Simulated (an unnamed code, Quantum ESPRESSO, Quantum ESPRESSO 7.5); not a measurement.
# 3 layers of hexagonal BN between Cu(111) leads, 3.2 Å off each face: ballistic transmission

How well does the junction conduct in the ballistic limit? It is: 3 layers of hexagonal BN between Cu(111) leads, 3.2 Å off each face.

Method: plane-wave DFT, LDA, GBRV ultrasoft pseudopotentials (cross-check by the unnamed code with PAW datasets), in Quantum ESPRESSO 7.5.

### Step 1. Starting point

The cell holds 19 atoms: 13 Cu, 3 B and 3 N. Its edges and angles: a = 2.574 Å, b = 2.574 Å, c = 38.279 Å, α = 90.0°, β = 90.0°, γ = 60.0°. It derives from BN. Regions: left lead, 6 atoms (6 Cu); channel, 7 atoms (3 B, 3 N and 1 Cu); right lead, 6 atoms (6 Cu). The structure is stacked along c, and the current runs across the ab planes.

This run has no spin polarisation although its electron count is odd. A spin-polarised state was not tried and may lie lower.

### Step 2. Self-consistent run

One periodic cell holds a stretch of lead, the junction and more lead; the atoms stay as built.

scf.in

```
&control
  prefix = 'scf'
  outdir = './out'
  pseudo_dir = './pseudo'
  calculation = 'scf'
  tprnfor = .true.
/
&system
  ibrav = 0
  nat = 19
  ntyp = 3
  ecutwfc = 40
  ecutrho = 200
  occupations = 'smearing'
  smearing = 'mv'
  degauss = 0.01
/
&electrons
  conv_thr = 1e-07
  mixing_beta = 0.25
  electron_maxstep = 120
  mixing_mode = 'local-TF'
/
ATOMIC_SPECIES
  Cu  63.5460  cu_lda_v1.2.uspp.F.UPF
  B   10.8100  b_lda_v1.4.uspp.F.UPF
  N   14.0070  n_lda_v1.2.uspp.F.UPF
CELL_PARAMETERS angstrom
  2.57386868351903 0.00000000000000 0.00000000000000
  1.28693434175952 2.22903566593269 0.00000000000000
  0.00000000000000 0.00000000000000 38.27865975820286
ATOMIC_POSITIONS crystal
  Cu  0.000000000000 0.000000000000 0.000000000000
  Cu  0.333333333000 0.333333333000 0.054901477563
  Cu  0.666666667000 0.666666667000 0.109802955126
  Cu  0.000000000000 0.000000000000 0.164704432688
  Cu  0.333333333000 0.333333333000 0.219605910251
  Cu  0.666666667000 0.666666667000 0.274507387814
  B   0.666666667000 0.666666667000 0.358104881044
  N   0.000000000000 0.000000000000 0.358104881044
  B   0.000000000000 0.000000000000 0.445098522437
  N   0.666666667000 0.666666667000 0.445098522437
  B   0.666666667000 0.666666667000 0.532092163830
  N   0.000000000000 0.000000000000 0.532092163830
  Cu  0.666666667000 0.666666667000 0.615689657060
  Cu  0.000000000000 0.000000000000 0.670591134623
  Cu  0.333333333000 0.333333333000 0.725492612186
  Cu  0.666666667000 0.666666667000 0.780394089749
  Cu  0.000000000000 0.000000000000 0.835295567312
  Cu  0.333333333000 0.333333333000 0.890197044874
  Cu  0.666666667000 0.666666667000 0.945098522437
K_POINTS automatic
  11 11 1 0 0 0
```

The run is started by

```console
> OMP_NUM_THREADS=1 mpirun -n 4 pw.x -nk 4 -in scf.in > scf.out
```

What it wrote:

```text
Program PWSCF v.7.5 starts
[citation notice left out]

     Parallel version (MPI & OpenMP), running on       4 processor cores
     Number of MPI processes:                 4
     Threads/MPI process:                     1

     MPI processes distributed on     1 nodes
[...]
Current dimensions of program PWSCF are:
     Max number of different atomic species (ntypx) = 10
     Max number of k-points (npk) =  40000
     Max angular momentum in pseudopotentials (lmaxx) =  4
     Message from routine setup:
     using ibrav=0 with symmetry is DISCOURAGED, use correct ibrav instead

     K-points division:     npool     =       4
     Subspace diagonalization in iterative solution of the eigenvalue problem:
     a serial algorithm will be used

     G-vector sticks info
     --------------------
     sticks:   dense  smooth     PW     G-vecs:    dense   smooth      PW
     Sum         313     253     85                70333    50511    9707

     Using Slab Decomposition

     bravais-lattice index     =            0
     lattice parameter (alat)  =       4.8639  a.u.
     unit-cell volume          =    1482.0291 (a.u.)^3
     number of atoms/cell      =           19
     number of atomic types    =            3
     number of electrons       =       271.00
     number of Kohn-Sham states=          163
     kinetic-energy cutoff     =      40.0000  Ry
     charge density cutoff     =     200.0000  Ry
     scf convergence threshold =      1.0E-07
     mixing beta               =       0.2500
     number of iterations used =            8  local-TF  mixing
     Exchange-correlation= SLA  PZ   NOGX NOGC
                           (   1   1   0   0   0   0   0)

     celldm(1)=   4.863907  celldm(2)=   0.000000  celldm(3)=   0.000000
     celldm(4)=   0.000000  celldm(5)=   0.000000  celldm(6)=   0.000000

     crystal axes: (cart. coord. in units of alat)
               a(1) = (   1.000000   0.000000   0.000000 )
               a(2) = (   0.500000   0.866025   0.000000 )
               a(3) = (   0.000000   0.000000  14.872033 )

     reciprocal axes: (cart. coord. in units 2 pi/alat)
               b(1) = (  1.000000 -0.577350  0.000000 )
               b(2) = (  0.000000  1.154701  0.000000 )
               b(3) = (  0.000000  0.000000  0.067240 )

     PseudoPot. # 1 for Cu read from file:
     ./pseudo/cu_lda_v1.2.uspp.F.UPF
     Pseudo is Ultrasoft + core correction, Zval = 19.0
     Generated by new atomic code, or converted to UPF format
     Using radial grid of  867 points,  6 beta functions with:
                l(1) =   0
                l(2) =   0
                l(3) =   1
                l(4) =   1
                l(5) =   2
                l(6) =   2
     Q(r) pseudized with  8 coefficients,  rinner =    1.150   1.150   1.150
                                                       1.150   1.150

     PseudoPot. # 2 for B  read from file:
     ./pseudo/b_lda_v1.4.uspp.F.UPF
     Pseudo is Ultrasoft + core correction, Zval =  3.0
     Generated by new atomic code, or converted to UPF format
     Using radial grid of  781 points,  4 beta functions with:
                l(1) =   0
                l(2) =   0
                l(3) =   1
                l(4) =   1
     Q(r) pseudized with  8 coefficients,  rinner =    1.100   1.100   1.100

     PseudoPot. # 3 for N  read from file:
     ./pseudo/n_lda_v1.2.uspp.F.UPF
     Pseudo is Ultrasoft + core correction, Zval =  5.0
     Generated by new atomic code, or converted to UPF format
     Using radial grid of  729 points,  4 beta functions with:
                l(1) =   0
                l(2) =   0
                l(3) =   1
                l(4) =   1
     Q(r) pseudized with  8 coefficients,  rinner =    0.900   0.900   0.900

     atomic species   valence    mass     pseudopotential
     Cu               19.00    63.54600     Cu( 1.00)
     B                 3.00    10.81000     B ( 1.00)
     N                 5.00    14.00700     N ( 1.00)

      6 Sym. Ops. (no inversion) found

   Cartesian axes

     site n.     atom                  positions (alat units)
         1        Cu     tau(   1) = (   0.0000000   0.0000000   0.0000000  )
         2        Cu     tau(   2) = (   0.5000000   0.2886751   0.8164966  )
         3        Cu     tau(   3) = (   1.0000000   0.5773503   1.6329932  )
         4        Cu     tau(   4) = (   0.0000000   0.0000000   2.4494897  )
         5        Cu     tau(   5) = (   0.5000000   0.2886751   3.2659863  )
         6        Cu     tau(   6) = (   1.0000000   0.5773503   4.0824829  )
         7        B      tau(   7) = (   1.0000000   0.5773503   5.3257476  )
         8        N      tau(   8) = (   0.0000000   0.0000000   5.3257476  )
         9        B      tau(   9) = (   0.0000000   0.0000000   6.6195199  )
        10        N      tau(  10) = (   1.0000000   0.5773503   6.6195199  )
        11        B      tau(  11) = (   1.0000000   0.5773503   7.9132922  )
        12        N      tau(  12) = (   0.0000000   0.0000000   7.9132922  )
        13        Cu     tau(  13) = (   1.0000000   0.5773503   9.1565568  )
        14        Cu     tau(  14) = (   0.0000000   0.0000000   9.9730534  )
        15        Cu     tau(  15) = (   0.5000000   0.2886751  10.7895500  )
        16        Cu     tau(  16) = (   1.0000000   0.5773503  11.6060466  )
        17        Cu     tau(  17) = (   0.0000000   0.0000000  12.4225432  )
        18        Cu     tau(  18) = (   0.5000000   0.2886751  13.2390397  )
        19        Cu     tau(  19) = (   1.0000000   0.5773503  14.0555363  )

     number of k points=    16  Marzari-Vanderbilt smearing, width (Ry)=  0.0100
                       cart. coord. in units 2pi/alat
        k(    1) = (   0.0000000   0.0000000   0.0000000), wk =   0.0165289
        k(    2) = (   0.0000000   0.1049728   0.0000000), wk =   0.0991736
        k(    3) = (   0.0000000   0.2099456   0.0000000), wk =   0.0991736
        k(    4) = (   0.0000000   0.3149183   0.0000000), wk =   0.0991736
        k(    5) = (   0.0000000   0.4198911   0.0000000), wk =   0.0991736
        k(    6) = (   0.0000000   0.5248639   0.0000000), wk =   0.0991736
        k(    7) = (   0.0909091   0.1574592   0.0000000), wk =   0.0991736
        k(    8) = (   0.0909091   0.2624319   0.0000000), wk =   0.1983471
        k(    9) = (   0.0909091   0.3674047   0.0000000), wk =   0.1983471
        k(   10) = (   0.0909091   0.4723775   0.0000000), wk =   0.1983471
[...]
k(   16) = (   0.2727273  -0.5773503   0.0000000), wk =   0.0991736

[...]
9.1177   9.1862   9.2673   9.2861   9.3627   9.3765   9.4355   9.4408
     9.4474   9.4834   9.4840   9.5010   9.5231   9.5613   9.5885   9.6297
     9.6328   9.6466   9.6729   9.6789   9.6906   9.7217   9.7596   9.7699
     9.8101   9.8311   9.8407   9.8990   9.9096   9.9678   9.9854  10.0389
    10.0593  10.1089  10.1410  10.1749  10.2327  10.2403  10.2814  10.3329
    10.3834  10.4074  10.5014  10.5802  10.5946  10.6702  10.7174  10.7330
    10.8259  11.1502  11.5797  12.1396  12.8477  13.5892  13.9030  16.6307
    17.1860  17.6584  18.7168  18.9393  19.8406  20.3570  20.3887  20.4428
    20.8840  21.0727  21.9818  22.1002  23.2680  23.4772  23.5153  23.5647
    24.0390  25.2837  25.5759

          k = 0.0000 0.3149 0.0000 (  6312 PWs)   bands (ev):

   -99.3653 -99.3646 -99.3549 -99.3545 -99.3525 -99.3441 -99.3435 -99.3428
   -99.3423 -99.3339 -99.3325 -99.0793 -99.0784 -57.2248 -57.2238 -57.2200
   -57.2183 -57.2167 -57.2148 -57.2086 -57.2060 -57.2014 -57.1989 -57.1870
   -57.1860 -57.1831 -57.1824 -57.1824 -57.1793 -57.1772 -57.1740 -57.1725
   -57.1714 -57.1697 -57.1681 -57.1624 -57.1587 -57.1546 -57.1544 -57.1530
   -57.1512 -57.1505 -57.1494 -57.1469 -57.1456 -57.1441 -56.9440 -56.9431
   -56.9111 -56.9102 -56.8872 -56.8865  -5.4503  -5.3665  -5.2655   4.8526
     4.8688   4.9102   5.2830   5.4022   5.6038   5.8741   6.2046   6.3611
     6.6332   6.8276   7.1120   7.2201   7.2375   7.2695   7.3510   7.6664
     7.7943   7.9559   8.1335   8.2293   8.2606   8.3678   8.4117   8.4764
     8.5551   8.6488   8.7467   8.8509   8.8783   8.9215   8.9640   9.0051
     9.0344   9.0758   9.1308   9.2418   9.3307   9.3930   9.4351   9.4650
     9.4762   9.4857   9.5181   9.5248   9.5805   9.5882   9.6409   9.6796
     9.6967   9.7579   9.7617   9.7794   9.8634   9.9218   9.9718  10.0237
    10.0644  10.0741  10.0999  10.1194  10.1471  10.1476  10.1628  10.1889
    10.2230  10.2397  10.2948  10.3454  10.3520  10.3863  10.4156  10.4426
    10.4610  10.5155  10.5619  10.6037  10.6817  10.7317  10.7520  10.8668
    11.2615  11.7677  12.3960  13.1440  14.0111  14.9229  15.5157  17.3496
    17.6045  17.9133  18.2444  18.8088  18.8462  19.8446  19.8625  20.3435
    21.0332  21.1669  21.5011  21.8561  22.0454  22.3177  22.6864  22.7077
    23.0587  23.2227  23.7533

          k = 0.0000 0.4199 0.0000 (  6334 PWs)   bands (ev):

   -99.3628 -99.3622 -99.3522 -99.3518 -99.3499 -99.3419 -99.3415 -99.3411
   -99.3408 -99.3317 -99.3303 -99.0770 -99.0761 -57.2410 -57.2403 -57.2326
   -57.2297 -57.2245 -57.2239 -57.2221 -57.2176 -57.2123 -57.2072 -57.2047
   -57.1979 -57.1926 -57.1885 -57.1878 -57.1870 -57.1809 -57.1783 -57.1769
   -57.1749 -57.1733 -57.1709 -57.1664 -57.1630 -57.1594 -57.1591 -57.1577
   -57.1557 -57.1551 -57.1537 -57.1514 -57.1505 -57.1491 -56.9637 -56.9628
   -56.9161 -56.9153 -56.8853 -56.8846  -4.6051  -4.5402  -4.4594   3.1043
     3.1284   3.1736   6.5903   6.6444   6.6636   6.6684   6.6971   6.7954
     6.9561   7.1287   7.2931   7.4474   7.5908   7.6339   7.7897   7.9202
     8.0410   8.1213   8.1538   8.1829   8.2162   8.2398   8.3103   8.3432
     8.4399   8.5651   8.6682   8.8127   8.8388   9.0062   9.1315   9.1809
     9.2620   9.2901   9.3242   9.3487   9.3601   9.3834   9.4049   9.4305
     9.4431   9.5099   9.5199   9.5913   9.6174   9.7021   9.7461   9.8867
     9.9059  10.0265  10.0932  10.1644  10.2217  10.2831  10.3200  10.3747
    10.4345  10.4428  10.4648  10.4737  10.4975  10.5047  10.5137  10.5253
    10.5551  10.5740  10.5745  10.5841  10.5974  10.6179  10.6718  10.6782
    10.7101  10.7278  10.7454  10.7480  10.7861  10.7927  10.8992  11.3732
    11.9782  12.6791  13.4628  14.3143  15.1949  15.9435  16.1500  16.4886
    16.7709  17.2493  17.7363  17.9384  18.1801  18.4089  18.8021  19.3007
    19.3540  19.6221  19.8356  20.1266  20.3379  20.7446  20.9192  21.3862
    21.6342  21.9729  22.3546

          k = 0.0000 0.5249 0.0000 (  6326 PWs)   bands (ev):

   -99.3614 -99.3607 -99.3505 -99.3502 -99.3483 -99.3406 -99.3404 -99.3401
   -99.3398 -99.3304 -99.3290 -99.0757 -99.0748 -57.2526 -57.2519 -57.2434
   -57.2399 -57.2343 -57.2337 -57.2315 -57.2272 -57.2224 -57.2158 -57.2146
   -57.1917 -57.1910 -57.1892 -57.1870 -57.1831 -57.1817 -57.1802 -57.1795
   -57.1774 -57.1765 -57.1755 -57.1703 -57.1660 -57.1623 -57.1620 -57.1605
   -57.1584 -57.1580 -57.1563 -57.1543 -57.1534 -57.1520 -56.9754 -56.9745
   -56.9191 -56.9183 -56.8842 -56.8834  -3.9029  -3.8698  -3.8225   1.9450
     1.9654   2.0068   6.3342   6.3543   6.3885   7.2512   7.3213   7.4354
     7.5187   7.5573   7.5774   7.6258   7.6870   7.7263   7.8449   7.9759
     7.9876   8.0233   8.0849   8.1175   8.1540   8.2119   8.3233   8.4579
     8.6080   8.7912   8.8076   8.9972   9.0975   9.1923   9.2400   9.2775
     9.2930   9.3187   9.3238   9.3696   9.3734   9.4556   9.4796   9.5726
     9.5800   9.6334   9.7143   9.7297   9.8717   9.8780   9.9965  10.0323
    10.1741  10.2002  10.3067  10.3590  10.4705  10.4944  10.5838  10.5933
    10.6481  10.6660  10.6715  10.6770  10.6818  10.6835  10.6929  10.7076
    10.7318  10.7404  10.7503  10.7657  10.7748  10.7931  10.8206  10.9581
    10.9587  11.1504  11.4787  11.7892  12.0438  12.2321  12.3974  12.6520
    13.0535  13.5225  13.9575  14.2990  14.4665  14.6212  14.6620  14.8796
    15.4679  16.1088  16.2939  16.6049  17.0234  17.4638  17.9257  18.3072
    18.8399  19.3152  19.4016  19.4425  19.6054  19.7897  20.1670  20.4819
    20.9618  21.4606  21.8360

[...]
the Fermi energy is    12.3669 ev

!    total energy              =   -5326.15941005 Ry
     estimated scf accuracy    <       0.00000008 Ry
     smearing contrib. (-TS)   =      -0.00083861 Ry
     internal energy E=F+TS    =   -5326.15857144 Ry

     The total energy is F=E-TS. E is the sum of the following terms:
     one-electron contribution =  -24462.51391093 Ry
     hartree contribution      =   12363.72404443 Ry
     xc contribution           =    -521.64109718 Ry
     ewald contribution        =    7294.27239224 Ry

     convergence has been achieved in  65 iterations

     Forces acting on atoms (cartesian axes, Ry/au):

     atom    1 type  1   force =     0.00000000    0.00000000   -0.00001972
     atom    2 type  1   force =     0.00000000    0.00000000    0.00048892
     atom    3 type  1   force =     0.00000000    0.00000000    0.00060482
     atom    4 type  1   force =     0.00000000    0.00000000    0.00116527
     atom    5 type  1   force =     0.00000000    0.00000000    0.00205910
     atom    6 type  1   force =     0.00000000    0.00000000   -0.02308241
     atom    7 type  2   force =     0.00000000    0.00000000   -0.00407126
     atom    8 type  3   force =     0.00000000    0.00000000    0.00458491
     atom    9 type  2   force =     0.00000000    0.00000000   -0.00005561
     atom   10 type  3   force =     0.00000000    0.00000000   -0.00000315
     atom   11 type  2   force =     0.00000000    0.00000000    0.00391595
     atom   12 type  3   force =     0.00000000    0.00000000   -0.00467368
     atom   13 type  1   force =     0.00000000    0.00000000    0.02250586
     atom   14 type  1   force =     0.00000000    0.00000000   -0.00233400
     atom   15 type  1   force =     0.00000000    0.00000000   -0.00090146
     atom   16 type  1   force =     0.00000000    0.00000000   -0.00030544
     atom   17 type  1   force =     0.00000000    0.00000000   -0.00008463
     atom   18 type  1   force =     0.00000000    0.00000000    0.00017205
     atom   19 type  1   force =     0.00000000    0.00000000    0.00003449

     Total force =     0.033566     Total SCF correction =     0.002110

[...]
=------------------------------------------------------------------------------=
   JOB DONE.
=------------------------------------------------------------------------------=
```

Run time: 12 min. Hardware: 4 MPI ranks of Arm Neoverse V2, shared host; peak memory 1.1 GiB.

This step gave:

| Item | Value |
| --- | --- |
| free energy | -72466.0905 eV |
| Fermi energy | 12.37 eV |

The program's own clock; routines nest. Time by routine:

```
     routine  wall time (s)   calls
       PWSCF            748       1
   electrons          742.3       1
     c_bands            678      65
     cegterg          606.4     260
       h_psi          230.3    1355
        fftw          108.6  258654
    vloc_psi          107.5    1355
      calbec          85.88    1631
  add_vuspsi          61.18    1355
       s_psi          61.17    1355
h_psi:calbec          60.94    1355
    sum_band          54.14      65
     cdiaghg          42.53    1351
     mix_rho           4.64      65
```

The run needed 65 iterations to bring the estimated error under 1e-07 Ry; the largest force on any atom, held or free, is 0.59 eV/Å.

(Continued in part 2 of 3.)

[Logs are printed without paths, hosts, clocks, repeated set-up lines and the standing remarks that a program may print on its own settings, such as how far it seeks lower states.]

[Hosts, paths, dates, database ids (printed as entryN), source tags and the programs' standing remarks are cut or masked in the printed files.]

[Maps of the electrostatic potential energy from the unnamed code leave out the sawtooth potential of an applied field or a dipole correction, so their vacuum need not be flat; planar profiles and work functions include it.]
